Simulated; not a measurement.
## H on Li(100): change of the work function

Wanted: Δφ(θ) for H/Li(100), starting from the top site.

Method: plane-wave DFT, PBE, built-in PAW, in the first sound run; inputs show where later runs differ.

## Step 1: The structure

The cell holds 5 atoms: 5 Li. Its edges and angles: a = 3.490 Å, b = 3.490 Å, c = 24.980 Å, α = 90.0°, β = 90.0°, γ = 90.0°. Vacuum lies along c.

Coordinates:

```cif
data_structure
_symmetry_space_group_name_H-M 'P 1'
_symmetry_Int_Tables_number 1
_cell_length_a 3.4900
_cell_length_b 3.4900
_cell_length_c 24.9800
_cell_angle_alpha 90.000
_cell_angle_beta 90.000
_cell_angle_gamma 90.000
_cell_volume 304.26
loop_
_atom_site_label
_atom_site_type_symbol
_atom_site_fract_x
_atom_site_fract_y
_atom_site_fract_z
_atom_site_occupancy
Li1 Li 0.00000 0.00000 0.36029 1
Li2 Li 0.50000 0.50000 0.43014 1
Li3 Li 0.00000 0.00000 0.50000 1
Li4 Li 0.50000 0.50000 0.56986 1
Li5 Li 0.00000 0.00000 0.63971 1
```

## Step 2: The clean slab

The bare slab comes first, as the zero from which every change is counted. The two lowest layers are held at bulk places and the upper ones relax. The dipole correction removes the false field that a one-sided slab makes across the periodic vacuum, so each face gets a flat vacuum level of its own.

Contents of input.yaml:

```yaml
crystal:
  lattice:
    - [3.49, 0.0, 0.0]
    - [0.0, 3.49, 0.0]
    - [0.0, 0.0, 24.98]
  atoms:
    - { symbol: Li, position: [0.0, 0.0, 0.3602882306] }
    - { symbol: Li, position: [0.5, 0.5, 0.4301441153] }
    - { symbol: Li, position: [0.0, 0.0, 0.5] }
    - { symbol: Li, position: [0.5, 0.5, 0.5698558847] }
    - { symbol: Li, position: [0.0, 0.0, 0.6397117694] }
kpoints:
  mp_grid: { grid: [9, 9, 1] }
hamiltonian:
  xc: pbe
scf:
  occupations: { method: fermi_dirac, width: 0.1 }
  convergence: { dr2_threshold: 1.0e-08 }
efield:
  axis: 3
  dipole_correction: true
  ramp_position: 0.97
  ramp_width: 0.06
relax:
  f_tol: 0.02
  max_steps: 60
  constraints: [{ sites: [0, 1] }]
output:
  write_potential: true
  write_density: true
  volumetric_format: npy
```

Command:

```bash
$ dft run input.yaml --threads 4 --pin off --max-ram 6144MiB --backend cpu --events-out ev --progress --plain --runs-dir out
```

Numbers of over 12 decimals in the logs are rounded to 6 here.

The program printed:

```text
Engine: dft, aarch64-unknown-linux-gnu
Pseudopotentials: kind: paw
Pseudopotential: Li, paw, valence charge 3, recommended cutoff 420 eV (normal), Li.paw
Functional definition: PBE
  parameter kappa = 0.804
  parameter beta = 0.066725
  exchange = pbe_x(kappa = kappa, mu = beta*pi^2/3)
  correlation = pbe_c(beta = beta)
Crystal: 5 atoms, lattice volume = 304.259 Å³
Basis set: ecut = 420 eV, 5903 PW (Γ), exchange–correlation on 48×48×360 points (8 copies of the dense FFT grid, shifted against one another)
Bands: 13, of which v1, the nominal top of the filled ones, is band 8 counted from 1 (7 counted from 0)
Symmetry: 8 space group operations
k-points: 15 of 81
Non-local potential: Li, projectors of the file, l = 0: 3, l = 1: 2, l = 2: 1
PAW form: soft (Blöchl's): semilocal exchange-correlation on the pseudo side does not see the compensation charge
PAW one-centre angular grid: Li, 110 points (default); XC on 64 Gauss nodes
Initial density: superposition of atomic densities (neutral atoms: chi_scale 0, normalization atom), corrected by the library's trained network
Initial wavefunctions: pseudopotential atomic-orbital guess
Functional: x = pbe(κ = 0.804, μ = 0.219515), c = pbe(β = 0.066725)
SCF iter   1: F=—  HF=-1022.764617 eV  |F-HF|=—  |Δ(HF+E_count)|=         —  Δρ=4.85e-4  dr2=4.14e-3  ethr=1.77e-3  p=0.000 e·Å  D=8.57e-15 V/Å  ΔV_dip=-0.00 eV  dr2_dipole=6.47e-11  V_vac-E_F(+/−)=2.88/2.88 eV  ⟨swp⟩=7.4  Hψ=1396  notcnv=0
efield: sawtooth ramp at fractional position 0.9700 (set: `efield.ramp_position`, or a place that a band, a saddle search or an elastic batch's reference lends), width 0.0600; the density the first Hamiltonian is built on has a dipole p = 0.000 e·Å; the dipole correction subtracts the counter field D = 8.57e-15 V/Å, which shifts the + side's vacuum level by -0.00 eV against the − side's; the planar-averaged density in the ramp window peaks in size at 7.9e-6 e/Å³
preconditioner: auto → LDOS  [metal: Δε(μ)=0.122 eV  Ē_g=3.366 eV  σ=0.100 eV  W_gap=0.29  n_scr=12 (ndim 8)  ℏωp=4.8 eV  f_vac=0.528  D(μ)=2.30/eV (n_scr^D=8)  β→1.0]
SCF iter   2: F=—  HF=-1022.763820 eV  |F-HF|=—  |Δ(HF+E_count)|=   7.98e-4  Δρ=1.56e-4  dr2=1.49e-4  ethr=2.76e-5  p=0.000 e·Å  D=2.35e-6 V/Å  ΔV_dip=-0.00 eV  dr2_dipole=6.25e-10  V_vac-E_F(+/−)=2.96/2.96 eV  ⟨swp⟩=1.4  Hψ=333  notcnv=0
SCF iter   3: F=—  HF=-1022.763926 eV  |F-HF|=—  |Δ(HF+E_count)|=   1.06e-4  Δρ=3.93e-5  dr2=6.28e-6  ethr=9.93e-7  p=0.000 e·Å  D=3.03e-6 V/Å  ΔV_dip=-0.00 eV  dr2_dipole=5.12e-10  V_vac-E_F(+/−)=2.96/2.96 eV  ⟨swp⟩=2.0  Hψ=247  notcnv=0
SCF iter   4: F=—  HF=-1022.763880 eV  |F-HF|=—  |Δ(HF+E_count)|=   4.55e-5  Δρ=1.20e-5  dr2=8.05e-7  ethr=4.19e-8  p=0.000 e·Å  D=6.61e-7 V/Å  ΔV_dip=-0.00 eV  dr2_dipole=9.29e-13  V_vac-E_F(+/−)=2.96/2.96 eV  ⟨swp⟩=2.0  Hψ=240  notcnv=0
SCF iter   5: F=—  HF=-1022.763881 eV  |F-HF|=—  |Δ(HF+E_count)|=   9.77e-7  Δρ=2.33e-6  dr2=3.30e-8  ethr=5.37e-9  p=0.000 e·Å  D=2.49e-7 V/Å  ΔV_dip=-0.00 eV  dr2_dipole=6.47e-13  V_vac-E_F(+/−)=2.96/2.96 eV  ⟨swp⟩=1.7  Hψ=227  notcnv=0
SCF iter   6: F=-1022.763881 eV  HF=-1022.763881 eV  |F-HF|=1.07e-10  |Δ(HF+E_count)|=   5.61e-8  Δρ=2.42e-7  dr2=7.12e-10  ethr=6.67e-11  p=0.000 e·Å  D=9.75e-8 V/Å  ΔV_dip=-0.00 eV  dr2_dipole=3.15e-13  V_vac-E_F(+/−)=2.96/2.96 eV  ⟨swp⟩=7.1  Hψ=876  notcnv=0
SCF 1 converged in 6 iterations: F = -1022.763881 eV  dr2 = 7.12e-10
  greatest PAW one-centre occupation: 1.000 electrons in one spin orbital (limit 2), on the Li atom at site 0 (counted from 0), in its partial waves of l = 0
relax step   1: F+E_penalty+E_count = -1022.76388149 eV  Δ(F+E_penalty+E_count) = +0.000e0 eV  max|allowed force component| = 8.982e-2 eV/Å  Δτ_max = 0.0000 Å  (6 SCF iters, accepted)
Initial density: handed on by an earlier stage of this run
Initial wavefunctions: those handed on with the density
iter 1 solved again at ethr=1.38e-3 eV; its pass at ethr=3.10e-3 eV (dr2=2.07e-1 eV) is discarded
SCF iter   1: F=—  HF=-1022.787714 eV  |F-HF|=—  |Δ(HF+E_count)|=         —  Δρ=1.58e-3  dr2=2.10e-1  ethr=1.38e-3  p=-0.000 e·Å  D=-7.87e-8 V/Å  ΔV_dip=0.00 eV  dr2_dipole=4.27e-2  V_vac-E_F(+/−)=2.99/2.99 eV  ⟨swp⟩=1.0  Hψ=1072  notcnv=0
efield: sawtooth ramp at fractional position 0.9700 (set: `efield.ramp_position`, or a place that a band, a saddle search or an elastic batch's reference lends), width 0.0600; the density the first Hamiltonian is built on has a dipole p = -0.000 e·Å; the dipole correction subtracts the counter field D = -7.87e-8 V/Å, which shifts the + side's vacuum level by +0.00 eV against the − side's; the planar-averaged density in the ramp window peaks in size at 1.2e-6 e/Å³
preconditioner: auto → LDOS  [metal: Δε(μ)=0.051 eV  Ē_g=3.403 eV  σ=0.100 eV  W_gap=0.13  n_scr=12 (ndim 8)  ℏωp=4.8 eV  f_vac=0.538  D(μ)=2.12/eV (n_scr^D=8)  β→1.0]
SCF iter   2: F=—  HF=-1022.772866 eV  |F-HF|=—  |Δ(HF+E_count)|=   1.48e-2  Δρ=5.50e-4  dr2=1.63e-2  ethr=1.38e-3  p=0.007 e·Å  D=4.10e-3 V/Å  ΔV_dip=-0.10 eV  dr2_dipole=6.07e-3  V_vac-E_F(+/−)=2.85/2.95 eV  ⟨swp⟩=1.7  Hψ=217  notcnv=0
SCF iter   3: F=—  HF=-1022.772645 eV  |F-HF|=—  |Δ(HF+E_count)|=   2.21e-4  Δρ=1.15e-4  dr2=2.11e-4  ethr=1.09e-4  p=0.003 e·Å  D=1.69e-3 V/Å  ΔV_dip=-0.04 eV  dr2_dipole=8.09e-6  V_vac-E_F(+/−)=2.91/2.95 eV  ⟨swp⟩=1.5  Hψ=217  notcnv=0
SCF iter   4: F=—  HF=-1022.772670 eV  |F-HF|=—  |Δ(HF+E_count)|=   2.41e-5  Δρ=2.47e-5  dr2=1.95e-5  ethr=1.40e-6  p=0.002 e·Å  D=9.41e-4 V/Å  ΔV_dip=-0.02 eV  dr2_dipole=1.13e-5  V_vac-E_F(+/−)=2.93/2.95 eV  ⟨swp⟩=1.4  Hψ=211  notcnv=0
SCF iter   5: F=—  HF=-1022.772611 eV  |F-HF|=—  |Δ(HF+E_count)|=   5.84e-5  Δρ=6.81e-6  dr2=1.28e-6  ethr=1.30e-7  p=0.001 e·Å  D=5.32e-4 V/Å  ΔV_dip=-0.01 eV  dr2_dipole=2.89e-8  V_vac-E_F(+/−)=2.94/2.95 eV  ⟨swp⟩=1.7  Hψ=216  notcnv=0
SCF iter   6: F=—  HF=-1022.772617 eV  |F-HF|=—  |Δ(HF+E_count)|=   5.86e-6  Δρ=2.15e-6  dr2=4.38e-8  ethr=8.50e-9  p=0.001 e·Å  D=3.61e-4 V/Å  ΔV_dip=-0.01 eV  dr2_dipole=4.77e-13  V_vac-E_F(+/−)=2.94/2.95 eV  ⟨swp⟩=1.9  Hψ=226  notcnv=0
SCF iter   7: F=-1022.772617 eV  HF=-1022.772617 eV  |F-HF|=9.23e-10  |Δ(HF+E_count)|=   2.69e-8  Δρ=4.12e-7  dr2=1.67e-9  ethr=6.67e-11  p=0.001 e·Å  D=3.34e-4 V/Å  ΔV_dip=-0.01 eV  dr2_dipole=3.11e-10  V_vac-E_F(+/−)=2.94/2.95 eV  ⟨swp⟩=7.3  Hψ=878  notcnv=0
SCF 2 converged in 7 iterations: F = -1022.772617 eV  dr2 = 1.67e-9
relax step   2: F+E_penalty+E_count = -1022.77261700 eV  Δ(F+E_penalty+E_count) = -8.736e-3 eV  max|allowed force component| = 2.283e-2 eV/Å  Δτ_max = 0.1485 Å  (7 SCF iters, accepted)
iter 1 solved again at ethr=1.26e-3 eV; its pass at ethr=3.10e-3 eV (dr2=1.89e-1 eV) is discarded
SCF iter   1: F=—  HF=-1022.788658 eV  |F-HF|=—  |Δ(HF+E_count)|=         —  Δρ=1.57e-3  dr2=1.93e-1  ethr=1.26e-3  p=0.001 e·Å  D=3.34e-4 V/Å  ΔV_dip=-0.01 eV  dr2_dipole=3.59e-2  V_vac-E_F(+/−)=2.98/2.99 eV  ⟨swp⟩=1.0  Hψ=1077  notcnv=0
efield: sawtooth ramp at fractional position 0.9700 (set: `efield.ramp_position`, or a place that a band, a saddle search or an elastic batch's reference lends), width 0.0600; the density the first Hamiltonian is built on has a dipole p = 0.001 e·Å; the dipole correction subtracts the counter field D = 3.34e-4 V/Å, which shifts the + side's vacuum level by -0.01 eV against the − side's; the planar-averaged density in the ramp window peaks in size at 5.1e-7 e/Å³
preconditioner: auto → LDOS  [metal: Δε(μ)=0.113 eV  Ē_g=3.432 eV  σ=0.100 eV  W_gap=0.27  n_scr=12 (ndim 8)  ℏωp=4.8 eV  f_vac=0.546  D(μ)=2.04/eV (n_scr^D=8)  β→1.0]
SCF iter   2: F=—  HF=-1022.775438 eV  |F-HF|=—  |Δ(HF+E_count)|=   1.32e-2  Δρ=5.65e-4  dr2=1.85e-2  ethr=1.26e-3  p=0.008 e·Å  D=4.53e-3 V/Å  ΔV_dip=-0.11 eV  dr2_dipole=6.57e-3  V_vac-E_F(+/−)=2.82/2.93 eV  ⟨swp⟩=2.0  Hψ=239  notcnv=0
SCF iter   3: F=—  HF=-1022.775001 eV  |F-HF|=—  |Δ(HF+E_count)|=   4.38e-4  Δρ=1.18e-4  dr2=2.32e-4  ethr=1.24e-4  p=0.003 e·Å  D=1.52e-3 V/Å  ΔV_dip=-0.04 eV  dr2_dipole=8.15e-6  V_vac-E_F(+/−)=2.90/2.94 eV  ⟨swp⟩=1.7  Hψ=228  notcnv=0
SCF iter   4: F=—  HF=-1022.775039 eV  |F-HF|=—  |Δ(HF+E_count)|=   3.81e-5  Δρ=2.40e-5  dr2=1.97e-5  ethr=1.55e-6  p=0.001 e·Å  D=5.72e-4 V/Å  ΔV_dip=-0.01 eV  dr2_dipole=1.14e-5  V_vac-E_F(+/−)=2.92/2.93 eV  ⟨swp⟩=1.5  Hψ=221  notcnv=0
SCF iter   5: F=—  HF=-1022.774986 eV  |F-HF|=—  |Δ(HF+E_count)|=   5.29e-5  Δρ=6.72e-6  dr2=1.45e-6  ethr=1.31e-7  p=0.000 e·Å  D=9.46e-5 V/Å  ΔV_dip=-0.00 eV  dr2_dipole=2.56e-10  V_vac-E_F(+/−)=2.93/2.93 eV  ⟨swp⟩=1.9  Hψ=222  notcnv=0
SCF iter   6: F=—  HF=-1022.774989 eV  |F-HF|=—  |Δ(HF+E_count)|=   3.03e-6  Δρ=2.09e-6  dr2=4.33e-8  ethr=9.65e-9  p=-0.000 e·Å  D=-6.85e-5 V/Å  ΔV_dip=0.00 eV  dr2_dipole=1.25e-9  V_vac-E_F(+/−)=2.93/2.93 eV  ⟨swp⟩=1.8  Hψ=217  notcnv=0
SCF iter   7: F=-1022.774989 eV  HF=-1022.774989 eV  |F-HF|=1.15e-9  |Δ(HF+E_count)|=   2.30e-8  Δρ=3.69e-7  dr2=1.07e-9  ethr=6.67e-11  p=-0.000 e·Å  D=-8.29e-5 V/Å  ΔV_dip=0.00 eV  dr2_dipole=1.32e-10  V_vac-E_F(+/−)=2.94/2.93 eV  ⟨swp⟩=7.3  Hψ=867  notcnv=0
SCF 3 converged in 7 iterations: F = -1022.774989 eV  dr2 = 1.07e-9
relax step   3: F+E_penalty+E_count = -1022.77498886 eV  Δ(F+E_penalty+E_count) = -2.372e-3 eV  max|allowed force component| = 1.445e-2 eV/Å  Δτ_max = 0.1566 Å  (7 SCF iters, accepted)
SCF iter   1: F=—  HF=-1022.775792 eV  |F-HF|=—  |Δ(HF+E_count)|=         —  Δρ=3.05e-4  dr2=8.79e-3  ethr=3.95e-4  p=-0.000 e·Å  D=-8.29e-5 V/Å  ΔV_dip=0.00 eV  dr2_dipole=2.01e-3  V_vac-E_F(+/−)=2.93/2.93 eV  ⟨swp⟩=2.0  Hψ=543  notcnv=0
efield: sawtooth ramp at fractional position 0.9700 (set: `efield.ramp_position`, or a place that a band, a saddle search or an elastic batch's reference lends), width 0.0600; the density the first Hamiltonian is built on has a dipole p = -0.000 e·Å; the dipole correction subtracts the counter field D = -8.29e-5 V/Å, which shifts the + side's vacuum level by +0.00 eV against the − side's; the planar-averaged density in the ramp window peaks in size at 7.2e-7 e/Å³
preconditioner: auto → LDOS  [metal: Δε(μ)=0.102 eV  Ē_g=3.378 eV  σ=0.100 eV  W_gap=0.24  n_scr=12 (ndim 8)  ℏωp=4.8 eV  f_vac=0.540  D(μ)=2.19/eV (n_scr^D=8)  β→1.0]
SCF iter   2: F=—  HF=-1022.775226 eV  |F-HF|=—  |Δ(HF+E_count)|=   5.66e-4  Δρ=9.94e-5  dr2=3.13e-4  ethr=5.86e-5  p=-0.001 e·Å  D=-3.87e-4 V/Å  ΔV_dip=0.01 eV  dr2_dipole=9.34e-5  V_vac-E_F(+/−)=2.95/2.94 eV  ⟨swp⟩=1.0  Hψ=315  notcnv=0
SCF iter   3: F=—  HF=-1022.775237 eV  |F-HF|=—  |Δ(HF+E_count)|=   1.10e-5  Δρ=2.06e-5  dr2=9.80e-6  ethr=2.09e-6  p=-0.000 e·Å  D=-1.42e-4 V/Å  ΔV_dip=0.00 eV  dr2_dipole=1.11e-6  V_vac-E_F(+/−)=2.94/2.94 eV  ⟨swp⟩=1.1  Hψ=196  notcnv=0
SCF iter   4: F=—  HF=-1022.775187 eV  |F-HF|=—  |Δ(HF+E_count)|=   5.03e-5  Δρ=4.29e-6  dr2=4.20e-7  ethr=6.53e-8  p=-0.000 e·Å  D=-2.92e-5 V/Å  ΔV_dip=0.00 eV  dr2_dipole=2.17e-7  V_vac-E_F(+/−)=2.94/2.94 eV  ⟨swp⟩=1.8  Hψ=222  notcnv=0
SCF iter   5: F=—  HF=-1022.775187 eV  |F-HF|=—  |Δ(HF+E_count)|=   9.09e-8  Δρ=1.21e-6  dr2=3.38e-8  ethr=2.80e-9  p=0.000 e·Å  D=1.89e-5 V/Å  ΔV_dip=-0.00 eV  dr2_dipole=1.30e-11  V_vac-E_F(+/−)=2.94/2.94 eV  ⟨swp⟩=1.7  Hψ=211  notcnv=0
SCF iter   6: F=-1022.775187 eV  HF=-1022.775187 eV  |F-HF|=2.79e-10  |Δ(HF+E_count)|=   1.80e-8  Δρ=2.89e-7  dr2=1.26e-9  ethr=6.67e-11  p=0.000 e·Å  D=3.74e-5 V/Å  ΔV_dip=-0.00 eV  dr2_dipole=4.89e-13  V_vac-E_F(+/−)=2.94/2.94 eV  ⟨swp⟩=7.0  Hψ=852  notcnv=0
SCF 4 converged in 6 iterations: F = -1022.775187 eV  dr2 = 1.26e-9
relax step   4: F+E_penalty+E_count = -1022.77518701 eV  Δ(F+E_penalty+E_count) = -1.981e-4 eV  max|allowed force component| = 1.363e-3 eV/Å  Δτ_max = 0.0242 Å  (6 SCF iters, accepted)
NSCF: frozen V_eff on 15 k-points
the band table was solved once a step of the walk had ended and its energy, with any forces and stress, was formed, with the checks that follow a solve (1637 applications of the Hamiltonian). They found nothing against the state; the energy, forces and stress were not computed again (output.eigenvalues in the input reference)
SCF converged after 6 iterations
Free energy (F): -1022.775187 eV
Harris-Foulkes:  -1022.775187 eV  (|F-HF|=2.79e-10)
Internal energy: -1022.698957 eV  (E = F + TS)
E sigma→0 (E₀):  -1022.737072 eV
Entropy (-TS):   -0.076230 eV (-15.246 meV/atom)
Fermi energy:    -1.510455 eV
Dipole field:    D = 0.000038 V/Å  (p = 0.000064 e·Å, saw-weighted, corrected)
Work function:   Φ+ = 2.9356 eV   Φ− = 2.9366 eV
Levels:          The Fermi level and band energies are counted from a zero that moves with the ramp; work functions are not
--- Per-component energies (eV) ---
  E_band       = -497.269544
  E_kinetic    = 104.409889
  E_local      = -3774.530774  (includes V_loc(G=0)·N_el)
  E_nonlocal   = -166.368270
  E_hartree    = 1732.786539
  E_xc         = -49.152090
  E_vxc        = -63.233298  (∫ρ·V_xc dr)
  E_paw        = -104.988235  (= ΣΔE_a)
  E_vpaw       = -63.120026  (= ΣTr[D̂ρ^β])
  E_aug_tail   = 0.000082  (compensation charges beyond the density's cutoff)
  E_efield     = 0.000000  (sawtooth field / dipole correction)
  E_vefield    = 0.000071  (∫n·V_field dr)
  E_ewald      = 1235.143901
  E_smearing   = -0.076230  (= −TS)
  E_closure    = 0.000000  (closes the sum)
  Σ components = -1022.775187   (vs F -1022.775187, Δ=0.00e0)
--- Forces (eV/Å), atoms counted from 1 ---
  atom   1  Li     0.00000000     0.00000000    -0.00327139
  atom   2  Li    -0.00000000     0.00000000     0.00359595
  atom   3  Li     0.00000000     0.00000000    -0.00008080
  atom   4  Li     0.00000000     0.00000000     0.00112279
  atom   5  Li    -0.00000000     0.00000000    -0.00136344
  max |Σ_I F_I| component: 3.10e-6 eV/Å
--- Band table (eV; the first three rows and the last of 15) ---
  k-point 0: bands = [... 4 lower, -47.9658, -4.8208, -4.0306, -2.8147, -1.5134, -0.2722, 1.0872, 1.3114, ... 1 higher]
  k-point 1: bands = [... 4 lower, -47.9661, -4.7071, -3.9150, -2.6979, -1.3922, -0.1505, 1.2069, 1.4521, ... 1 higher]
  k-point 2: bands = [... 4 lower, -47.9669, -4.3649, -3.5692, -2.3551, -1.0560, 0.1153, 1.0995, 1.3871, ... 1 higher]
  k-point 14: bands = [... 4 lower, -47.9676, -1.4273, -1.0080, -0.4574, 0.0571, 0.8794, 1.6121, 1.6510, ... 1 higher]
--- Relaxed structure (4 steps of the walk, 4 accepted, 0 SCFs on fresh bases) ---
  F+E_penalty+E_count = -1022.77518701 eV   max|allowed force component| = 1.363e-3 eV/Å
  atoms:
    - { symbol: Li, position: [0.0, 0.0, 0.360288] }
    - { symbol: Li, position: [0.5, 0.5, 0.4301441153] }
    - { symbol: Li, position: [0, 0.0, 0.494940] }
    - { symbol: Li, position: [0.5, 0.5, 0.559756] }
    - { symbol: Li, position: [0, 0.0, 0.629883] }
```

Elapsed: 7.6 s, on 4 threads of Arm Neoverse N1, shared host; peak memory 0.45 GiB; 29 s of CPU time.

Relaxation path:

```csv
step,energy less that of the first step (eV),largest force component (eV/Å)
1,0.0000,0.0898
2,-0.0087,0.0228
3,-0.0111,0.0145
4,-0.0113,0.0014
```

Forces are held to the 8 operations that the run works with; a distortion that breaks them can't arise in this run.

The atoms that moved most (Å):

```csv
atom,dx,dy,dz,length
Li4,0.000,0.000,-0.252,0.252
Li5,0.000,0.000,-0.246,0.246
Li3,0.000,0.000,-0.126,0.126
```

Final coordinates:

```cif
data_structure
_symmetry_space_group_name_H-M 'P 1'
_symmetry_Int_Tables_number 1
_cell_length_a 3.4900
_cell_length_b 3.4900
_cell_length_c 24.9800
_cell_angle_alpha 90.000
_cell_angle_beta 90.000
_cell_angle_gamma 90.000
_cell_volume 304.26
loop_
_atom_site_label
_atom_site_type_symbol
_atom_site_fract_x
_atom_site_fract_y
_atom_site_fract_z
_atom_site_occupancy
Li1 Li 0.00000 0.00000 0.36029 1
Li2 Li 0.50000 0.50000 0.43014 1
Li3 Li 0.00000 0.00000 0.49494 1
Li4 Li 0.50000 0.50000 0.55976 1
Li5 Li 0.00000 0.00000 0.62988 1
```

This step gave:

| Property | Result |
| --- | --- |
| energy at zero smearing | -1022.7371 eV |
| work function, upper face | 2.936 eV |
| dipole along the normal | 6.41e-5 e·Å |

Running mean over 1.745 Å of the planar mean; the ramp of the sawtooth is left out. Table of electron's electrostatic potential energy less the Fermi level by z:

z (Å), electron's electrostatic potential energy less the Fermi level (eV) and a bar from the least value:
```
      3.5       2.94 ##############################
      4.0       2.94 ##############################
      4.5       2.93 ##############################
      5.0       2.93 ##############################
      5.5       2.91 ##############################
      6.0       2.88 ##############################
      6.5       2.79 #############################
      7.0       2.57 ###########################
      7.5       2.10 #######################
      8.0       1.00 ###############
      8.5      -0.28 #####
      9.0      -0.78 #
      9.5      -0.79 #
     10.0      -0.69 ##
     10.5      -0.65 ##
     11.0      -0.74 #
     11.5      -0.90 
     12.0      -0.79 #
     12.5      -0.73 #
     13.0      -0.88 
     13.5      -0.83 #
     14.0      -0.66 ##
     14.5      -0.64 ##
     15.0      -0.72 #
     15.5      -0.81 #
     16.0      -0.61 ##
     16.5       0.34 ##########
     17.0       1.67 ####################
     17.5       2.39 ##########################
     18.0       2.71 ############################
     18.5       2.84 #############################
     19.0       2.90 ##############################
     19.5       2.92 ##############################
     20.0       2.93 ##############################
     20.5       2.93 ##############################
     21.0       2.93 ##############################
     21.5       2.94 ##############################
```

The relaxation took 4 steps and lowered the energy by 0.011 eV; the largest force on the free atoms ends at 0.0014 eV/Å.

The work function of the upper face is 2.94 eV.

(Part 1 of 5 ends here.)

[Logs are printed without paths, hosts, clocks, repeated set-up lines and the standing remarks that a program may print on its own settings, such as how far it seeks lower states.]

[Hosts, paths, dates, database ids (printed as entryN), source tags and the programs' standing remarks are cut or masked in the printed files.]

[Maps of the electrostatic potential energy from the program leave out the sawtooth potential of an applied field or a dipole correction, so their vacuum need not be flat; planar profiles and work functions include it.]
